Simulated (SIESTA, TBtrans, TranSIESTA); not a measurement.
# Transport through 3 layers of MgO(001) between Au(100) leads, part 4 of 5

How does 3 layers of MgO(001) between Au(100) leads carry current as the voltage rises? The current runs along the third cell vector; the first and last atoms are layers of the leads.

SIESTA 5.4.2, TranSIESTA 5.4.2 and TBtrans 5.4.2; PBE, numerical atomic orbitals (DZP), PseudoDojo norm-conserving files converted to PSML; Green functions with half-infinite leads (the session's first sound run).

So far, transmission at the Fermi level: step 4 (transmission at zero bias, case first run) 0.00749. Also open channels of the lead: step 4 0.929.

### 6. Transmission and current under bias, bias -0.3 V

This step: PBE, numerical atomic orbitals (DZP), PseudoDojo norm-conserving files converted to PSML; open system by non-equilibrium Green functions (TBtrans 5.4.2).

The transmission is formed anew from the Hamiltonian under bias, and the current is its integral weighted by the difference of the leads' Fermi functions.

File TBT.fdf:

```
TS.Voltage -0.3 eV
%block TBT.k
  18 0 0 0.0
  0 18 0 0.0
  0 0 1 0.0
%endblock TBT.k
%block TBT.Contour.line
  from -1.02 eV to 1.02 eV
  delta 0.04 eV
  method mid-rule
%endblock TBT.Contour.line
TBT.T.Bulk true
TBT.DOS.Gf true
TBT.T.Eig 0
TBT.Elecs.Eta 0.0001 eV
%include DEV.fdf
```

Command:

```
$ OMP_NUM_THREADS=1 mpirun -n 8 tbtrans TBT.fdf > main.tbt-0.3.out
```

Log:

```text
[set-up: chosen lines alone; mixer, timer, moment and ruler lines and repeats of a warning are left out throughout]
                           *  WELCOME TO TBtrans  *
reinit: Reading from file TBT.fdf
reinit: System Label: DEV
tbt: Number of transport k-points = 164
tbt: Electronic temperature (reference)             =  300.0000 K
tbt: Voltage                                        =   -0.3000 Volts
tbt:           >> Electrodes <<
tbt: >> Left
tbt:   Chemical shift                               =   -0.150000 eV
tbt:   Electronic temperature                       =  300.000000 K
tbt:   Electrode self-energy imaginary Eta          =  0.1000E-03 eV
tbt: >> Right
tbt:   Chemical shift                               =    0.150000 eV
tbt:   Electronic temperature                       =  300.000000 K
tbt:   Electrode self-energy imaginary Eta          =  0.1000E-03 eV
ts:              >> TBtrans contour <<
 Left principal cell is perfect!
 Right principal cell is perfect!
Region (11): [A]-device
  [ 5 -- 15 ]
  [ 1 -- 4 ]
  [ 5 -- 6 ]
  [ 16 -- 19 ]
  [ 14 -- 15 ]
Region (4): [TRI] device region
tbt: [memory] sum of electrode and sparse: 4.651 MB
tbt: Estimated file size of DEV.TBT.nc: 10.092 MB
[...]
Currents (ensure entire Fermi function window):
Left -> Right, V [V] / I [A]: -.300000     V / -.876384E-07 A
Left -> Right, V [V] / P [W]: -.300000     V / -.134066E-07 W
```

The job ended after 97 s (8 MPI ranks of Arm Neoverse N1, shared host; peak memory 0.39 GiB).

This step gave:

```
transmission at the Fermi level : 0.007509
current                         : -1.75e-7 A, both spins
```

One spin; bias -0.3 V. The transmission by energy, zero at the mean Fermi level:

| energy (eV) | transmission |
| --- | --- |
| -1.000 | 0.00768 |
| -0.920 | 0.00749 |
| -0.800 | 0.00731 |
| -0.720 | 0.00722 |
| -0.600 | 0.00713 |
| -0.520 | 0.00709 |
| -0.440 | 0.00707 |
| -0.320 | 0.00709 |
| -0.240 | 0.00714 |
| -0.160 | 0.00722 |
| -0.040 | 0.00742 |
| 0.000 | 0.00751 |
| 0.040 | 0.00760 |
| 0.160 | 0.00796 |
| 0.240 | 0.00828 |
| 0.320 | 0.00859 |
| 0.440 | 0.00927 |
| 0.520 | 0.00985 |
| 0.600 | 0.0105 |
| 0.720 | 0.0119 |
| 0.800 | 0.0130 |
| 0.920 | 0.0153 |
| 1.000 | 0.0174 |

The current is -0.175 μA for both spins, so I/V is 0.00754 G0. TBtrans prints one spin, half of that. By hand: Landauer's sum over the window from -0.15 to 0.15 eV: T at five even points is 0.00724, 0.00736, 0.00751, 0.00770, 0.00793, Simpson's rule gives a mean of 0.00753, and I ≈ 77.48 µS × 0.00753 × -0.3 V = -0.175 μA, with sharp Fermi edges.

### 7. The open system under bias, bias -0.6 V

This step: PBE, numerical atomic orbitals (DZP), PseudoDojo norm-conserving files converted to PSML; open system by non-equilibrium Green functions (TranSIESTA 5.4.2).

The bias moves on to -0.6 V from the last converged density.

File DEV.fdf:

```
SystemLabel DEV
NumberOfAtoms 19
NumberOfSpecies 3
%block ChemicalSpeciesLabel
  1 79 Au
  2 8 O
  3 12 Mg
%endblock ChemicalSpeciesLabel
LatticeConstant 1.0 Ang
%block LatticeVectors
  2.948635 0.000000 0.000000
  0.000000 2.948635 0.000000
  0.000000 0.000000 34.460000
%endblock LatticeVectors
AtomicCoordinatesFormat Ang
%block AtomicCoordinatesAndAtomicSpecies
  0.000000 0.000000 1.042500 1
  1.474318 1.474318 3.127500 1
  0.000000 0.000000 5.212500 1
  1.474318 1.474318 7.297500 1
  0.000000 0.000000 9.382500 1
  1.474318 1.474318 11.467500 1
  1.474318 1.474318 14.067500 2
  0.000000 0.000000 14.067500 3
  0.000000 0.000000 16.187500 2
  1.474318 1.474318 16.187500 3
  1.474318 1.474318 18.307500 2
  0.000000 0.000000 18.307500 3
  1.474318 1.474318 20.907500 1
  0.000000 0.000000 22.992500 1
  1.474318 1.474318 25.077500 1
  0.000000 0.000000 27.162500 1
  1.474318 1.474318 29.247500 1
  0.000000 0.000000 31.332500 1
  1.474318 1.474318 33.417500 1
%endblock AtomicCoordinatesAndAtomicSpecies
XC.Functional GGA
XC.Authors PBE
PAO.BasisSize DZP
PAO.EnergyShift 0.01 Ry
PAO.SplitNorm 0.15
Mesh.Cutoff 300 Ry
ElectronicTemperature 300 K
Spin non-polarized
MaxSCFIterations 120
SCF.MustConverge true
SCF.DM.Tolerance 0.002
SCF.H.Tolerance 0.03 eV
TS.SCF.DM.Tolerance 0.0001
TS.SCF.H.Tolerance 3.675e-04 Ry
SCF.Mixer.Method Pulay
SCF.Mixer.Weight 0.05
SCF.Mixer.History 4
WriteMullikenPop 1
%block kgrid.MonkhorstPack
  10 0 0 0.0
  0 10 0 0.0
  0 0 2 0.0
%endblock kgrid.MonkhorstPack
%block TS.Elecs
  Left
  Right
%endblock TS.Elecs
%block TS.Elec.Left
  HS ELEC.TSHS
  DM-init bulk
  chemical-potential Left
  semi-inf-direction -A3
  electrode-position 1
  bulk true
  Eta 0.0001 eV
  Out-of-core false
  tbt.Out-of-core false
%endblock TS.Elec.Left
%block TS.Elec.Right
  HS ELEC.TSHS
  DM-init bulk
  chemical-potential Right
  semi-inf-direction +A3
  electrode-position end -1
  bulk true
  Eta 0.0001 eV
  Out-of-core false
  tbt.Out-of-core false
%endblock TS.Elec.Right
%block TS.ChemPots
  Left
  Right
%endblock TS.ChemPots
%block TS.ChemPot.Left
  mu V/2
  contour.eq
    begin
      C-Left
      T-Left
    end
%endblock TS.ChemPot.Left
%block TS.Contour.C-Left
  part circle
  from -130.0 eV + V/2 to -10 kT + V/2
  points 40
  method g-legendre
%endblock TS.Contour.C-Left
%block TS.Contour.T-Left
  part tail
  from prev to inf
  points 10
  method g-fermi
%endblock TS.Contour.T-Left
%block TS.ChemPot.Right
  mu -V/2
  contour.eq
    begin
      C-Right
      T-Right
    end
%endblock TS.ChemPot.Right
%block TS.Contour.C-Right
  part circle
  from -130.0 eV - V/2 to -10 kT - V/2
  points 40
  method g-legendre
%endblock TS.Contour.C-Right
%block TS.Contour.T-Right
  part tail
  from prev to inf
  points 10
  method g-fermi
%endblock TS.Contour.T-Right
TS.Elecs.Neglect.Principal true
TS.Contours.Eq.Pole 2.5 eV
%block TS.Contours.nEq
  neq
%endblock TS.Contours.nEq
%block TS.Contour.nEq.neq
  part line
  from -|V|/2 - 5 kT to |V|/2 + 5 kT
  delta 0.02 eV
  method mid-rule
%endblock TS.Contour.nEq.neq
Diag.ParallelOverK true
SaveElectrostaticPotential true
DM.UseSaveDM true
SolutionMethod transiesta
TS.Voltage -0.6 eV
TS.SCF.dQ.Converge false
TS.Contours.nEq.Eta 0.005 eV
```

Command:

```
$ OMP_NUM_THREADS=1 mpirun -n 8 siesta DEV.fdf > main.scf-0.6.out
```

Log:

```text
[...]
initatomlists: Number of atoms, orbitals, and projectors:     19   313   388
siesta: k-grid: Number of k-points = 116
ts: Voltage                                         =   -0.6000 Volts
Attempting to read DM, EDM from TSDE file... Succeeded...
InitMesh: MESH = 32 x 32 x 360 = 368640
[...]
iscf     Eharris(eV)        E_KS(eV)     FreeEng(eV)     dDmax    Ef(eV) dHmax(eV)
[...]
ts-scf:   10   -68385.679277   -68385.677648   -68385.677648  0.000102 -2.223595  0.005321
ts-q:   142.424    75.428     0.577    75.428     0.572  0.186E-02
[...]
ts-scf:   12   -68385.681646   -68385.679242   -68385.679242  0.000129 -2.223595  0.002438
ts-q:   142.424    75.428     0.577    75.428     0.572  0.205E-02
ts-scf:   13   -68385.680494   -68385.679870   -68385.679870  0.000038 -2.223595  0.001575
[...]
SCF Convergence by DM+H criterion
max |DM_out - DM_in|         :     0.0000378196
max |H_out - H_in|      (eV) :     0.0015751726
     Q(TS) - Q(dev)          :     0.0020534362
SCF cycle converged after 13 iterations
Total charge                  [Q]  :    295.00205
Excess charge                [dQ]  :  2.05344E-03
siesta:         Total =  -58612.246748
siesta:         Fermi =      -2.223595
Job completed
```

Run time: 12 min. Hardware: 8 MPI ranks; peak memory 1.5 GiB.

Electrostatic, planar mean. The potential energy less that at 0 V, bias -0.6 V by z:

| z (Å) | potential energy less that at 0 V, bias -0.6 V (eV) |
| --- | --- |
| 0 | -0.300 |
| 1 | -0.300 |
| 2 | -0.300 |
| 3 | -0.300 |
| 4 | -0.300 |
| 5 | -0.300 |
| 6 | -0.300 |
| 7 | -0.300 |
| 8 | -0.300 |
| 9 | -0.301 |
| 10 | -0.295 |
| 11 | -0.295 |
| 12 | -0.293 |
| 13 | -0.243 |
| 14 | -0.189 |
| 15 | -0.120 |
| 16 | -0.0209 |
| 17 | 0.0672 |
| 18 | 0.162 |
| 19 | 0.217 |
| 20 | 0.283 |
| 21 | 0.296 |
| 22 | 0.293 |
| 23 | 0.298 |
| 24 | 0.299 |
| 25 | 0.299 |
| 26 | 0.300 |
| 27 | 0.300 |
| 28 | 0.300 |
| 29 | 0.301 |
| 30 | 0.301 |
| 31 | 0.301 |
| 32 | 0.301 |
| 33 | 0.301 |
| 34 | 0.302 |

The open region is not held to a fixed charge; it ends 0.0021 electron over neutrality, which is small. Between means over 1.5 Å inside either lead (below z = 11.5 and above 23.0 Å) the potential energy changes by 98.9 % of the bias.

### 8. Transmission and current under bias, bias -0.6 V

This step: PBE, numerical atomic orbitals (DZP), PseudoDojo norm-conserving files converted to PSML; open system by non-equilibrium Green functions (TBtrans 5.4.2).

Edit TBT.fdf of step 6 so:

```diff
@@ -1,2 +1,2 @@
-TS.Voltage -0.3 eV
+TS.Voltage -0.6 eV
 %block TBT.k
```

Command:

```
$ OMP_NUM_THREADS=1 mpirun -n 8 tbtrans TBT.fdf > main.tbt-0.6.out
```

Log:

```text
[set-up: chosen lines alone; mixer, timer, moment and ruler lines and repeats of a warning are left out throughout]
                           *  WELCOME TO TBtrans  *
reinit: Reading from file TBT.fdf
reinit: System Label: DEV
tbt: Number of transport k-points = 164
tbt: Electronic temperature (reference)             =  300.0000 K
tbt: Voltage                                        =   -0.6000 Volts
tbt:           >> Electrodes <<
tbt: >> Left
tbt:   Chemical shift                               =   -0.300000 eV
[...]
tbt:   Electronic temperature                       =  300.000000 K
tbt:   Electrode self-energy imaginary Eta          =  0.1000E-03 eV
ts:              >> TBtrans contour <<
 Left principal cell is perfect!
 Right principal cell is perfect!
Region (11): [A]-device
  [ 5 -- 15 ]
  [ 1 -- 4 ]
  [ 5 -- 6 ]
  [ 16 -- 19 ]
  [ 14 -- 15 ]
Region (4): [TRI] device region
tbt: [memory] sum of electrode and sparse: 4.651 MB
tbt: Estimated file size of DEV.TBT.nc: 10.092 MB
[...]
Currents (ensure entire Fermi function window):
Left -> Right, V [V] / I [A]: -.600000     V / -.178766E-06 A
Left -> Right, V [V] / P [W]: -.600000     V / -.554316E-07 W
```

It took 1.8 min on 8 MPI ranks; peak memory 0.33 GiB.

One spin; bias -0.6 V. Table of transmission by energy, zero at the mean Fermi level:

energy (eV), transmission and a bar from the least value:
```
   -1.000     0.0075 #
   -0.920     0.0075 #
   -0.800     0.0074 #
   -0.720     0.0072 
   -0.600     0.0072 
   -0.520     0.0071 
   -0.440     0.0071 
   -0.320     0.0071 
   -0.240     0.0072 
   -0.160     0.0073 #
   -0.040     0.0075 #
    0.000     0.0076 ##
    0.040     0.0077 ##
    0.160     0.0080 ###
    0.240     0.0083 ####
    0.320     0.0087 #####
    0.440     0.0095 ########
    0.520     0.0101 ##########
    0.600     0.0108 #############
    0.720     0.0123 ##################
    0.800     0.0136 ######################
    0.920     0.0158 #############################
    1.000     0.0160 ##############################
```

The current is -0.358 μA for both spins, so I/V is 0.00769 G0. TBtrans prints one spin, half of that.

### 9. Self-consistent junction under bias, bias -0.9 V

This step: PBE, numerical atomic orbitals (DZP), PseudoDojo norm-conserving files converted to PSML; open system by non-equilibrium Green functions (TranSIESTA 5.4.2).

The bias moves on to -0.9 V from the last converged density.

Edit DEV.fdf of step 7 so:

```diff
@@ -144,3 +144,3 @@
 SolutionMethod transiesta
-TS.Voltage -0.6 eV
+TS.Voltage -0.9 eV
 TS.SCF.dQ.Converge false
```

Command:

```
$ OMP_NUM_THREADS=1 mpirun -n 8 siesta DEV.fdf > main.scf-0.9.out
```

Log:

```text
[...]
initatomlists: Number of atoms, orbitals, and projectors:     19   313   388
siesta: k-grid: Number of k-points = 116
ts: Voltage                                         =   -0.9000 Volts
Attempting to read DM, EDM from TSDE file... Succeeded...
InitMesh: MESH = 32 x 32 x 360 = 368640
[...]
iscf     Eharris(eV)        E_KS(eV)     FreeEng(eV)     dDmax    Ef(eV) dHmax(eV)
[...]
ts-scf:    9   -68385.679916   -68385.680322   -68385.680322  0.000269 -2.223595  0.009830
ts-q:   142.424    75.428     0.577    75.428     0.572  0.199E-02
[...]
ts-scf:   11   -68385.682546   -68385.682044   -68385.682044  0.000146 -2.223595  0.004415
ts-q:   142.424    75.428     0.577    75.428     0.573  0.202E-02
ts-scf:   12   -68385.684753   -68385.683394   -68385.683394  0.000056 -2.223595  0.001872
[...]
SCF Convergence by DM+H criterion
max |DM_out - DM_in|         :     0.0000559504
max |H_out - H_in|      (eV) :     0.0018718472
     Q(TS) - Q(dev)          :     0.0020224336
SCF cycle converged after 12 iterations
Total charge                  [Q]  :    295.00202
Excess charge                [dQ]  :  2.02243E-03
siesta:         Total =  -58612.250271
siesta:         Fermi =      -2.223595
Job completed
```

It took 13 min on 8 MPI ranks; peak memory 1.5 GiB.

Electrostatic, planar mean. Potential energy less that at 0 V, bias -0.9 V against z:

| z (Å) | potential energy less that at 0 V, bias -0.9 V (eV) |
| --- | --- |
| 0 | -0.450 |
| 1 | -0.450 |
| 2 | -0.449 |
| 3 | -0.449 |
| 4 | -0.449 |
| 5 | -0.449 |
| 6 | -0.449 |
| 7 | -0.449 |
| 8 | -0.450 |
| 9 | -0.450 |
| 10 | -0.442 |
| 11 | -0.441 |
| 12 | -0.438 |
| 13 | -0.362 |
| 14 | -0.282 |
| 15 | -0.176 |
| 16 | -0.0273 |
| 17 | 0.104 |
| 18 | 0.244 |
| 19 | 0.326 |
| 20 | 0.424 |
| 21 | 0.443 |
| 22 | 0.440 |
| 23 | 0.447 |
| 24 | 0.448 |
| 25 | 0.447 |
| 26 | 0.448 |
| 27 | 0.449 |
| 28 | 0.450 |
| 29 | 0.450 |
| 30 | 0.451 |
| 31 | 0.451 |
| 32 | 0.452 |
| 33 | 0.452 |
| 34 | 0.452 |

The open region is not held to a fixed charge; it ends 0.0020 electron over neutrality, which is small. Between means over 1.5 Å inside either lead (below z = 11.5 and above 23.0 Å) the potential energy changes by 98.8 % of the bias.

### 10. Side by side

Results by setting:

| bias (V) | excess charge of the open region (e) |
| --- | --- |
| -0.9 | 0.00202 |
| -0.6 | 0.00205 |
| -0.3 | 0.00206 |

The runs together. Potential energy less that at 0 V against z:

| z (Å) | -0.9 (eV) | -0.6 (eV) | -0.3 (eV) |
| --- | --- | --- | --- |
| 0 | -0.450 | -0.300 | -0.150 |
| 1 | -0.450 | -0.300 | -0.150 |
| 2 | -0.449 | -0.300 | -0.149 |
| 3 | -0.449 | -0.300 | -0.149 |
| 4 | -0.449 | -0.300 | -0.149 |
| 5 | -0.449 | -0.300 | -0.149 |
| 6 | -0.449 | -0.300 | -0.149 |
| 7 | -0.449 | -0.300 | -0.148 |
| 8 | -0.450 | -0.300 | -0.149 |
| 9 | -0.450 | -0.301 | -0.149 |
| 10 | -0.442 | -0.295 | -0.146 |
| 11 | -0.441 | -0.295 | -0.146 |
| 12 | -0.438 | -0.293 | -0.145 |
| 13 | -0.362 | -0.243 | -0.120 |
| 14 | -0.282 | -0.189 | -0.0931 |
| 15 | -0.176 | -0.120 | -0.0590 |
| 16 | -0.0273 | -0.0209 | -0.00883 |
| 17 | 0.104 | 0.0672 | 0.0356 |
| 18 | 0.244 | 0.162 | 0.0823 |
| 19 | 0.326 | 0.217 | 0.109 |
| 20 | 0.424 | 0.283 | 0.141 |
| 21 | 0.443 | 0.296 | 0.147 |
| 22 | 0.440 | 0.293 | 0.146 |
| 23 | 0.447 | 0.298 | 0.148 |
| 24 | 0.448 | 0.299 | 0.148 |
| 25 | 0.447 | 0.299 | 0.148 |
| 26 | 0.448 | 0.300 | 0.148 |
| 27 | 0.449 | 0.300 | 0.148 |
| 28 | 0.450 | 0.300 | 0.149 |
| 29 | 0.450 | 0.301 | 0.149 |
| 30 | 0.451 | 0.301 | 0.149 |
| 31 | 0.451 | 0.301 | 0.150 |
| 32 | 0.452 | 0.301 | 0.150 |
| 33 | 0.452 | 0.301 | 0.150 |
| 34 | 0.452 | 0.302 | 0.151 |

### 11. Transmission and current under bias, bias -0.9 V

This step: PBE, numerical atomic orbitals (DZP), PseudoDojo norm-conserving files converted to PSML; open system by non-equilibrium Green functions (TBtrans 5.4.2).

Edit TBT.fdf of step 8 so:

```diff
@@ -1,2 +1,2 @@
-TS.Voltage -0.6 eV
+TS.Voltage -0.9 eV
 %block TBT.k
```

Command:

```
$ OMP_NUM_THREADS=1 mpirun -n 8 tbtrans TBT.fdf > main.tbt-0.9.out
```

Log:

```text
[set-up: chosen lines alone; mixer, timer, moment and ruler lines and repeats of a warning are left out throughout]
                           *  WELCOME TO TBtrans  *
reinit: Reading from file TBT.fdf
reinit: System Label: DEV
tbt: Number of transport k-points = 164
tbt: Electronic temperature (reference)             =  300.0000 K
tbt: Voltage                                        =   -0.9000 Volts
tbt:           >> Electrodes <<
tbt: >> Left
tbt:   Chemical shift                               =   -0.450000 eV
[...]
tbt:   Electronic temperature                       =  300.000000 K
tbt:   Electrode self-energy imaginary Eta          =  0.1000E-03 eV
ts:              >> TBtrans contour <<
 Left principal cell is perfect!
 Right principal cell is perfect!
Region (11): [A]-device
  [ 5 -- 15 ]
  [ 1 -- 4 ]
  [ 5 -- 6 ]
  [ 16 -- 19 ]
  [ 14 -- 15 ]
Region (4): [TRI] device region
tbt: [memory] sum of electrode and sparse: 4.651 MB
tbt: Estimated file size of DEV.TBT.nc: 10.092 MB
[...]
Currents (ensure entire Fermi function window):
Left -> Right, V [V] / I [A]: -.900000     V / -.277778E-06 A
Left -> Right, V [V] / P [W]: -.900000     V / -.131703E-06 W
```

Run time: 1.8 min. Hardware: 8 MPI ranks; peak memory 0.33 GiB.

One spin; bias -0.9 V. Table of transmission by energy, zero at the mean Fermi level:

energy (eV), transmission and a bar from the least value:
```
   -1.000     0.0074 #
   -0.920     0.0074 #
   -0.880     0.0074 #
   -0.800     0.0073 
   -0.720     0.0073 
   -0.640     0.0073 
   -0.600     0.0072 
   -0.520     0.0072 
   -0.440     0.0072 
   -0.360     0.0072 
   -0.320     0.0072 
   -0.240     0.0073 
   -0.160     0.0074 #
   -0.120     0.0075 #
   -0.040     0.0076 #
    0.000     0.0077 #
    0.040     0.0078 ##
    0.120     0.0081 ##
    0.160     0.0082 ###
    0.240     0.0085 ####
    0.320     0.0089 #####
    0.360     0.0092 #####
    0.440     0.0097 #######
    0.520     0.0104 #########
    0.600     0.0113 ###########
    0.640     0.0118 ############
    0.720     0.0130 ###############
    0.800     0.0128 ###############
    0.880     0.0144 ###################
    0.920     0.0155 ######################
    1.000     0.0186 ##############################
```

The current is -0.556 μA for both spins, so I/V is 0.00797 G0. TBtrans prints one spin, half of that.

### 12. Side by side

Results by setting:

| bias (V) | current (A, both spins) |
| --- | --- |
| -0.9 | -5.56e-7 |
| -0.6 | -3.58e-7 |
| -0.3 | -1.75e-7 |

The runs together. Table of transmission by energy, zero at the mean Fermi level:

| energy (eV) | -0.9 | -0.6 | -0.3 |
| --- | --- | --- | --- |
| -1.000 | 0.00743 | 0.00754 | 0.00768 |
| -0.920 | 0.00739 | 0.00750 | 0.00749 |
| -0.880 | 0.00737 | 0.00746 | 0.00744 |
| -0.800 | 0.00734 | 0.00743 | 0.00731 |
| -0.720 | 0.00731 | 0.00725 | 0.00722 |
| -0.640 | 0.00731 | 0.00718 | 0.00715 |
| -0.600 | 0.00722 | 0.00715 | 0.00713 |
| -0.520 | 0.00718 | 0.00712 | 0.00709 |
| -0.440 | 0.00718 | 0.00711 | 0.00707 |
| -0.360 | 0.00720 | 0.00713 | 0.00708 |
| -0.320 | 0.00723 | 0.00715 | 0.00709 |
| -0.240 | 0.00729 | 0.00720 | 0.00714 |
| -0.160 | 0.00739 | 0.00729 | 0.00722 |
| -0.120 | 0.00746 | 0.00735 | 0.00728 |
| -0.040 | 0.00761 | 0.00749 | 0.00742 |
| 0.000 | 0.00770 | 0.00758 | 0.00751 |
| 0.040 | 0.00781 | 0.00767 | 0.00760 |
| 0.120 | 0.00805 | 0.00794 | 0.00783 |
| 0.160 | 0.00820 | 0.00803 | 0.00796 |
| 0.240 | 0.00853 | 0.00835 | 0.00828 |
| 0.320 | 0.00894 | 0.00873 | 0.00859 |
| 0.360 | 0.00918 | 0.00895 | 0.00879 |
| 0.440 | 0.00974 | 0.00945 | 0.00927 |
| 0.520 | 0.0104 | 0.0101 | 0.00985 |
| 0.600 | 0.0113 | 0.0108 | 0.0105 |
| 0.640 | 0.0118 | 0.0113 | 0.0109 |
| 0.720 | 0.0130 | 0.0123 | 0.0119 |
| 0.800 | 0.0128 | 0.0136 | 0.0130 |
| 0.880 | 0.0144 | 0.0153 | 0.0145 |
| 0.920 | 0.0155 | 0.0158 | 0.0153 |
| 1.000 | 0.0186 | 0.0160 | 0.0174 |

### 13. The I-V curve, case first run

This step: PBE, numerical atomic orbitals (DZP), PseudoDojo norm-conserving files converted to PSML; open system by non-equilibrium Green functions (SIESTA post-processed).

The currents of all voltages are gathered, beside the estimate that a fixed zero-bias T(E) would give.

Table of current through one cell, both spins by bias:

| bias (V) | self-consistent (μA) | from the zero-bias transmission (μA) |
| --- | --- | --- |
| 0.000 | 0 | 0 |
| -0.300 | -0.175 | -0.175 |
| -0.600 | -0.358 | -0.353 |
| -0.900 | -0.556 | -0.539 |

(Part 4 of 5 ends here.)

[Logs are printed without paths, hosts, clocks, repeated set-up lines and the standing remarks that a program may print on its own settings, such as how far it seeks lower states.]

[Hosts, paths, dates, database ids (printed as entryN), source tags and the programs' standing remarks are cut or masked in the printed files.]

[The hand estimate by Mott's formula is printed only where it lies within 25 % of the full integral.]
